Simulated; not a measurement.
# Ionisation potential and electron affinity of SnSe2 (1T monolayer)

Wanted: ionisation potential and electron affinity of SnSe2 (1T monolayer) from density functionals and G0W0.

Main program and level: unnamed code; density functionals and G0W0, plane waves, PAW, Coulomb interaction cut off across the vacuum.

### 1. Starting point

The cell holds 3 atoms: 1 Sn and 2 Se. Cell: a = 3.773 Å, b = 3.773 Å, c = 29.600 Å, α = 90.0°, β = 90.0°, γ = 120.0°. Vacuum lies along c.

The structure was relaxed with PBEsol-D3(BJ). The runs that relaxed it are not among those shown. The Coulomb interaction is cut off across the vacuum.

### 2. PBEsol, 6×6×1 mesh

Levels along a band path, at the cheap level, show where the edges lie and whether the meshes to come will hold them.

This step: DFT, PBEsol, plane waves, PAW; PAW set soft_1.

File input.yaml:

```yaml
crystal:
  lattice:
    - [3.7734635746, 0.0, 0.0]
    - [-1.8867317873, 3.2679153158, 0.0]
    - [0.0, 0.0, 29.6]
  atoms:
    - { symbol: Sn, position: [0.0, 0.0, 0.5] }
    - { symbol: Se, position: [0.3333333333, 0.6666666667, 0.5537491914] }
    - { symbol: Se, position: [0.6666666667, 0.3333333333, 0.4462508086] }
  periodic: [true, true, false]
kpoints:
  mp_grid: { grid: [6, 6, 1] }
  band_path:
    path:
      - [0, 0, 0]
      - [0.5, 0, 0]
      - [0.3333333333333, 0.3333333333333, 0]
      - [0, 0, 0]
    npoints: 10
hamiltonian:
  xc: pbesol
  pseudopotentials: { kind: paw, paw: { folder: soft_1 }, xc_functional: pbe }
scf:
  occupations: { method: fermi_dirac, width: 0.02 }
  n_extra_bands: 5
output:
  eigenvalues: true
  write_density: true
  write_potential: true
  elf: true
  volumetric_format: npy
```

Started as:

```
$ dft run input.yaml --threads 8 --pin off --max-ram 17510MiB --backend cpu --events-out ev --progress --plain --runs-dir out
```

Numbers of over 12 decimals in the logs are rounded to 6 here.

The program printed:

```text
scf.n_extra_bands = 5 over 23 filled bands (N_el = 46.0): the run solves 28 bands
Engine: dft, aarch64-unknown-linux-gnu
Pseudopotentials: kind: paw
Pseudopotential: Sn, paw, valence charge 14, recommended cutoff 420 eV (normal), soft_1/Sn.paw
Pseudopotential: Se, paw, valence charge 16, recommended cutoff 420 eV (normal), soft_1/Se.paw
Functional definition: PBEsol
  exchange = pbesol_x
  correlation = pbesol_c
Crystal: 3 atoms, lattice volume = 365.008 Å³
Basis set: ecut = 420 eV, 7167 PW (Γ)
Bands: 28, of which v1, the nominal top of the filled ones, is band 23 counted from 1 (22 counted from 0)
Symmetry: 12 space group operations
Space group: P-3m1 (ITA 164), of the structure as read, at distance tolerance 7.1e-5 Å
k-points: 7 of 36
Non-local potential: Sn, projectors of the file, l = 0: 2, l = 1: 2, l = 2: 2, l = 3: 1
Non-local potential: Se, projectors of the file, l = 0: 2, l = 1: 2, l = 2: 3, l = 3: 1
PAW form: soft (Blöchl's): semilocal exchange-correlation on the pseudo side does not see the compensation charge
PAW frozen core: Sn, regenerated for the run's functional, and the local potential with it (the file was generated under x = pbe(κ = 0.804, μ = 0.219515), c = pbe(β = 0.066725))
PAW frozen core: Se, regenerated for the run's functional, and the local potential with it (the file was generated under x = pbe(κ = 0.804, μ = 0.219515), c = pbe(β = 0.066725))
PAW one-centre angular grid: Sn, 590 points (default); XC on 64 Gauss nodes
PAW one-centre angular grid: Se, 590 points (default); XC on 64 Gauss nodes
Initial density: superposition of atomic densities (neutral atoms: chi_scale 0, normalization atom)
Initial wavefunctions: pseudopotential atomic-orbital guess
Functional: x = pbesol(κ = 0.804, μ = 0.123457), c = pbesol(β = 0.046)
iter 1 solved again at ethr=2.06e-3 eV; its pass at ethr=3.10e-3 eV (dr2=9.46e-1 eV) is discarded
SCF iter   1: F=—  HF=-16799.521709 eV  |F-HF|=—  |Δ(HF+E_count)|=         —  Δρ=1.35e-2  dr2=9.36e-1  ethr=2.06e-3  ⟨swp⟩=1.1  Hψ=1571  notcnv=0
preconditioner: auto → Resta (q_TF=auto, 1.932 Å⁻¹)  ε∞=1.4  [insulator: Δε(μ)=1.062 eV  Ē_g=15.657 eV  σ=0.020 eV  W_gap=1.00  n_scr=24 (ndim 8)  ℏωp=9.9 eV  f_vac=0.764  D(μ)=0.00/eV (n_scr^D=0)  ε∞_Penn≈1.4  vacuum switching on, ρ_ref=1.8e-2 e/Å³]
SCF iter   2: F=—  HF=-16799.252546 eV  |F-HF|=—  |Δ(HF+E_count)|=   2.69e-1  Δρ=5.69e-3  dr2=1.25e-1  ethr=2.04e-3  ⟨swp⟩=4.3  Hψ=390  notcnv=0
SCF iter   3: F=—  HF=-16799.235878 eV  |F-HF|=—  |Δ(HF+E_count)|=   1.67e-2  Δρ=2.93e-3  dr2=3.10e-2  ethr=2.72e-4  ⟨swp⟩=3.4  Hψ=390  notcnv=0  defer=6
SCF iter   4: F=—  HF=-16799.231526 eV  |F-HF|=—  |Δ(HF+E_count)|=   4.35e-3  Δρ=8.27e-4  dr2=2.25e-3  ethr=6.73e-5  ⟨swp⟩=3.0  Hψ=307  notcnv=0  defer=6
SCF iter   5: F=—  HF=-16799.231456 eV  |F-HF|=—  |Δ(HF+E_count)|=   6.92e-5  Δρ=1.42e-4  dr2=4.10e-5  ethr=4.89e-6  ⟨swp⟩=3.0  Hψ=333  notcnv=0  defer=6
SCF iter   6: F=—  HF=-16799.231443 eV  |F-HF|=—  |Δ(HF+E_count)|=   1.37e-5  Δρ=4.58e-5  dr2=7.21e-6  ethr=8.92e-8  ⟨swp⟩=3.1  Hψ=420  notcnv=0  defer=6
SCF iter   7: F=—  HF=-16799.231442 eV  |F-HF|=—  |Δ(HF+E_count)|=   3.53e-7  Δρ=1.23e-5  dr2=2.72e-7  ethr=1.57e-8  ⟨swp⟩=3.0  Hψ=342  notcnv=0  defer=6
SCF iter   8: F=-16799.231443 eV  HF=-16799.231443 eV  |F-HF|=1.83e-8  |Δ(HF+E_count)|=   2.73e-7  Δρ=2.00e-6  dr2=7.70e-9  ethr=2.17e-10  ⟨swp⟩=12.0  Hψ=776  notcnv=0
SCF 1 converged in 8 iterations: F = -16799.231443 eV  dr2 = 7.70e-9
[...]
NSCF: frozen V_eff on 31 k-points
WARN: The output density's exchange-correlation potential varies sharply where the density is thin. Do not read a vacuum level from v_tot or v_xc, or from such a field of the output density. On a cell that repeats whose density bears no net charge and no dipole along the vacuum's axis use v_es (v_loc + v_h of the components); under efield.dipole_correction with no amplitude use v_es + v_field, which holds any externa [...]
SCF converged after 8 iterations
Free energy (F): -16799.231443 eV
Harris-Foulkes:  -16799.231443 eV  (|F-HF|=1.83e-8)
Internal energy: -16799.231443 eV  (E = F + TS)
E sigma→0 (E₀):  -16799.231443 eV
Fermi energy:    -5.551251 eV
--- Per-component energies (eV) ---
  E_band       = -1500.662733
  E_kinetic    = 390.982551
  E_local      = -96015.222852  (includes V_loc(G=0)·N_el)
  E_nonlocal   = -558.427169
  E_hartree    = 47823.914307
  E_xc         = -293.266165
  E_vxc        = -260.405936  (∫ρ·V_xc dr)
  E_paw        = -8470.758536  (= ΣΔE_a)
  E_vpaw       = -705.416681  (= ΣTr[D̂ρ^β])
  E_aug_tail   = -0.000481  (compensation charges beyond the density's cutoff)
  E_ewald      = 40321.245159
  E_core_change = 2.301743  (= ΣΔE_core)
  E_smearing   = -0.000000  (= −TS)
  E_closure    = 0.000000  (closes the sum)
  Σ components = -16799.231443   (vs F -16799.231443, Δ=0.00e0)
--- Band table (eV; the first three rows and the last of 7) ---
  k-point 0: bands = [... 19 lower, -6.3909, -6.3909, -5.9796, -5.9796, -4.2257, -2.8325, -1.2696, -1.2696, ... 1 higher]
  k-point 1: bands = [... 19 lower, -7.2801, -7.0882, -7.0074, -5.9280, -3.5782, -2.0587, -0.9297 (-0.9298°), -0.6963, ... 1 higher]
  k-point 2: bands = [... 19 lower, -8.3631, -7.9109, -6.7831, -6.1633, -4.6442, -1.7765, -0.6298, -0.1618, ... 1 higher]
  k-point 6: bands = [... 19 lower, -9.7811, -9.4107, -6.9066, -6.9066, -4.1227, -0.7468, -0.7468, 0.7409, ... 1 higher]
  ° read free of the cell's end (the report's vacuum.weakly_bound_levels)
```

Wall time 2.2 s (8 threads of Arm Neoverse V1, shared host); peak memory 0.73 GiB.

Reading the cycles: dr2 is the Hartree energy of the density residual (eV), the measure of convergence; HF is the Harris–Foulkes estimate of the energy, which meets the free energy F at convergence.

This step gave:

| Property | Result |
| --- | --- |
| filled bands | 23 |
| gap | 0.7202 eV |
| valence top at | k = (0.100, 0.000, 0.000) |
| conduction bottom at | M |
| least direct gap | 1.108 eV |
| cell height | 29.60 Å |
| thickness between outer atoms | 3.182 Å |
| ionisation potential (top face) | 5.909 eV |
| electron affinity (top face) | 5.189 eV |

The gap is indirect, with the least direct gap 0.39 eV higher.

Table of planar mean of the electrostatic potential energy by height above the sheet's middle:

```csv
height above the sheet's middle (Å),planar mean of the electrostatic potential energy (eV)
-6,-8.7e-5
-5,-0.00161
-4,-0.0312
-3,-0.637
-2,-6.56
-1,-9.48
0,-10.6
1,-9.48
2,-6.56
3,-0.637
4,-0.0312
5,-0.00161
6,-8.7e-5
```

### 3. HSE06, 6×6×1 mesh

HSE06 mixes in a quarter of exact exchange at short range. Exchange couples all pairs of k points, which makes a full band path dear, so levels are read on the mesh and at chosen points.

This step: DFT, HSE06, plane waves, PAW; PAW set soft_1.

File input.yaml:

```yaml
crystal:
  lattice:
    - [3.7734635746, 0.0, 0.0]
    - [-1.8867317873, 3.2679153158, 0.0]
    - [0.0, 0.0, 29.6]
  atoms:
    - { symbol: Sn, position: [0.0, 0.0, 0.5] }
    - { symbol: Se, position: [0.3333333333, 0.6666666667, 0.5537491914] }
    - { symbol: Se, position: [0.6666666667, 0.3333333333, 0.4462508086] }
  periodic: [true, true, false]
kpoints:
  mp_grid: { grid: [6, 6, 1] }
  band_path:
    path:
      - [0.0, 0.0, 0.0]
      - [0.5, 0.0, 0.0]
      - [0.3333333333, 0.3333333333, 0.0]
      - [0.1, 0.0, 0.0]
    npoints: 1
hamiltonian:
  xc: hse06
  pseudopotentials: { kind: paw, paw: { folder: soft_1 } }
scf:
  occupations: { method: fixed }
  n_extra_bands: 5
output:
  eigenvalues: true
```

The program printed:

```text
[...]
davidson cushion auto → on  (no smearing: the cushion is to keep the highest requested band from converging to the state above it; pin scf.eigensolver.cushion to override)
Crystal: 3 atoms, lattice volume = 365.008 Å³
Basis set: ecut = 420 eV, 7167 PW (Γ)
Bands: 28, of which v1, the nominal top of the filled ones, is band 23 counted from 1 (22 counted from 0)
[... 1 set-up line left out ...]
[...]
k-points: 7 of 36
[...]
SCF iter   6: F=-16963.422657 eV  HF=-16963.422650 eV  |F-HF|=6.82e-6  |Δ(HF+E_count)|=   1.91e-5  Δρ=8.61e-5  dr2=1.89e-5  ethr=1.40e-6  ⟨swp⟩=3.4  Hψ=470  notcnv=0  defer=1
SCF 1 stopped early in 6 iterations: F = -16963.422657 eV  dr2 = 1.89e-5
[...]
NSCF: frozen V_eff on 4 k-points
hybrid SCF converged: 2 outer / 9 inner (+6 warm-up), last move |dexx| = 1.18e-6 eV, tail = 1.60e-7 eV
Stability not checked: this state was not tested for a lower state beside it, because the functional holds exact exchange (a hybrid, or Hartree-Fock), whose exchange loop this test does not read (fock_operator; see scf.lower_state_search)
Free energy (F): -16970.582735 eV
Frozen-core exchange: fock
[...]
Internal energy: -16970.582735 eV  (E = F + TS)
E sigma→0 (E₀):  -16970.582735 eV
Fermi energy:    -6.440466 eV
[...]
--- Band table (eV; the first three rows and the last of 7) ---
  k-point 0: bands = [... 19 lower, -6.9636, -6.9636, -6.4964, -6.4964, -3.9035, -2.4088, -0.8098, -0.8098, ... 1 higher]
  k-point 1: bands = [... 19 lower, -7.8977, -7.7109, -7.6057, -6.4405, -3.2595, -1.6508, -0.4931, -0.1851, ... 1 higher]
  k-point 2: bands = [... 19 lower, -9.0901, -8.6047, -7.3992, -6.6959, -4.3964, -1.3468, -0.2474, 0.3929, ... 1 higher]
  k-point 6: bands = [... 19 lower, -10.6180, -10.2242, -7.5122, -7.5122, -3.8360, -0.2814, -0.2814, 1.3286, ... 1 higher]
  the weakly bound empty levels are not read free of the cell's end (exact_exchange)
```

Elapsed: 47 s, on 8 threads; peak memory 5.3 GiB.

This step gave:

```
gap                             : 1.428 eV
valence top at                  : k = (0.100, 0.000, 0.000)
conduction bottom at            : M
least direct gap                : 1.850 eV
cell height                     : 29.60 Å
thickness between outer atoms   : 3.182 Å
ionisation potential (top face) : 6.422 eV
electron affinity (top face)    : 4.993 eV
exact-exchange fraction         : 0.25
```

The gap stands +0.71 eV against PBEsol.

### 4. G0W0@PBEsol, 240 bands, 6×6×1 mesh

Now the one-shot GW correction: screening in the RPA, then the self-energy of the levels asked for. This step takes PAW set soft_1 files.

This step: G0W0 on PBEsol, plane waves, PAW; PAW set soft_1.

File input.yaml:

```yaml
crystal:
  lattice:
    - [3.7734635746, 0.0, 0.0]
    - [-1.8867317873, 3.2679153158, 0.0]
    - [0.0, 0.0, 29.6]
  atoms:
    - { symbol: Sn, position: [0.0, 0.0, 0.5] }
    - { symbol: Se, position: [0.3333333333, 0.6666666667, 0.5537491914] }
    - { symbol: Se, position: [0.6666666667, 0.3333333333, 0.4462508086] }
  periodic: [true, true, false]
kpoints:
  mp_grid: { grid: [6, 6, 1] }
hamiltonian:
  xc: pbesol
  pseudopotentials: { kind: paw, paw: { folder: soft_1 }, xc_functional: pbe }
scf:
  occupations: { method: fixed }
gw:
  n_empty_bands: 217
  ecut_chi: 41
  qp_bands: [v2, c2]
  qp_kpoints: band_edges
  screening: { model: contour_deformation }
```

The program printed:

```text
[...]
Crystal: 3 atoms, lattice volume = 365.008 Å³
Basis set: ecut = 420 eV, 7167 PW (Γ)
Bands: 28, of which v1, the nominal top of the filled ones, is band 23 counted from 1 (22 counted from 0)
[... 1 set-up line left out ...]
[...]
k-points: 7 of 36
[...]
1    25     -2.0588    -7.8939    -3.4699   -12.1723  0.7696    -1.2240    -1.2503  root
[...]
6    22     -6.9067   -16.8874     2.2300   -14.3898  0.7004    -7.1790    -7.1742  root
     6    23     -6.9067   -16.8874     2.2300   -14.3898  0.7004    -7.1790    -7.1742  root
     6    24     -4.1227   -11.0006    -2.8249   -14.7254  0.7367    -3.1890    -3.2228  root
     6    25     -0.7469    -7.9369    -3.7745   -12.5443  0.7504     0.1245     0.0861  root
[key lines of the parts left out:]
SCF converged after 8 iterations
Free energy (F): -16799.231443 eV
Fermi energy:    -5.928021 eV
```

Run time: 27 s. Hardware: 8 threads; peak memory 2.1 GiB; 3.4 min of CPU time.

This step gave:

```
bands summed                                 : 240
plane waves in the screening matrix          : 181
G0W0 gap on the mesh                         : 1.683 eV
k of the valence top                         : 0, 0.1667, 0
k of the conduction bottom                   : 0, -0.5, 0
starting gap on the mesh                     : 0.7391 eV
least direct G0W0 gap on the computed points : 2.102 eV
```

The gap on the mesh goes from 0.74 eV to 1.68 eV, a correction of +0.94 eV. Between the two edge states, bare exchange in place of the xc potential would open the gap by 5.20 eV, and correlation takes back 4.26 eV.

### 5. G0W0@PBEsol, 561 bands, 6×6×1 mesh

Bands and screening cutoff are moved together, since each hides the error of the other.

Changes to input.yaml since step 4:

```diff
@@ -17,5 +17,6 @@
   occupations: { method: fixed }
+  convergence: { dr2_threshold: 1.0e-10 }
 gw:
-  n_empty_bands: 217
-  ecut_chi: 41
+  n_empty_bands: 538
+  ecut_chi: 75.0
   qp_bands: [v2, c2]
```

The program printed:

```text
[...]
Crystal: 3 atoms, lattice volume = 365.008 Å³
Basis set: ecut = 420 eV, 7167 PW (Γ)
Bands: 28, of which v1, the nominal top of the filled ones, is band 23 counted from 1 (22 counted from 0)
[... 1 set-up line left out ...]
[...]
k-points: 7 of 36
[...]
1    25     -2.0587    -7.8939    -3.6849   -12.1722  0.7689    -1.4527    -1.4654  root
[...]
6    22     -6.9066   -16.8874     1.9831   -14.3898  0.6953    -7.4320    -7.4211  root
     6    23     -6.9066   -16.8874     1.9831   -14.3898  0.6953    -7.4320    -7.4211  root
     6    24     -4.1227   -11.0006    -3.1065   -14.7254  0.7325    -3.4905    -3.5044  root
     6    25     -0.7469    -7.9368    -4.0030   -12.5443  0.7465    -0.1240    -0.1424  root
[key lines of the parts left out:]
SCF converged after 10 iterations
Free energy (F): -16799.231443 eV
Fermi energy:    -5.927995 eV
```

Run time: 2.4 min. Hardware: 8 threads; peak memory 5.7 GiB.

This step gave:

| Item | Value |
| --- | --- |
| bands summed | 561 |
| plane waves in the screening matrix | 551 |
| G0W0 gap on the mesh | 1.715 eV |
| k of the valence top | 0, 0.1667, 0 |
| k of the conduction bottom | 0, -0.5, 0 |
| starting gap on the mesh | 0.7391 eV |
| least direct G0W0 gap on the computed points | 2.113 eV |

Against the run with 6×6×1 mesh, 217 empty bands, screening to 41 eV, PAW set soft_1 files, the gap moves by +0.03 eV.

### 6. Edges on one scale

Energies in eV below the vacuum level of the top face. Times are wall times on 8 threads of Arm Neoverse V1, shared host, good to a factor of about two.

```csv
level,mesh,ionisation potential,electron affinity,difference,time
PBEsol,6×6×1,5.91,5.19,0.72,2.2 s
HSE06,6×6×1,6.42,4.99,1.43,47 s
"G0W0@PBEsol, 240 bands",6×6×1,6.06,4.38,1.68,27 s
"G0W0@PBEsol, 561 bands",6×6×1,6.36,4.64,1.72,2.4 min
```

### 7. Outcome

| Quantity | Value |
| --- | --- |
| PBEsol | IP 5.91 eV, EA 5.19 eV |
| HSE06 | IP 6.42 eV, EA 4.99 eV |
| G0W0@PBEsol, 561 bands (short of the band limit) | IP 6.36 eV, EA 4.64 eV |
| estimated G0W0 limit | IP 6.58 eV, EA 4.84 eV |
| known limits | not at the basis limit; coarse mesh for a sheet; no spin-orbit coupling |

From 240 to 561 bands the ionisation potential grows by +0.30 eV while the gap changes by +0.03 eV. A line in one over the bands estimates limits of 6.58 eV and 4.84 eV. Absolute G0W0 levels, the valence edge above all, usually converge more slowly with bands than the gap, and all values hold for this one mesh. The mesh in the plane is coarse for a sheet; gap and any exciton binding can still move on denser ones. The many-body steps are scalar-relativistic: spin-orbit coupling is not in them.

[Paths, hosts, dates, memory and timing lines, banners, echoed tables and standing remarks are left out of the program output.]

[Logs are printed without paths, hosts, clocks, repeated set-up lines and the standing remarks that a program may print on its own settings, such as how far it seeks lower states.]

[Runs of the session that timed out or met a known fault of the program may be left out.]

[Cells called generated may have been cut or substituted from an entry of the Crystallography Open Database or the Materials Project.]

[Hosts, paths, dates, database ids (printed as entryN), source tags and the programs' standing remarks are cut or masked in the printed files.]
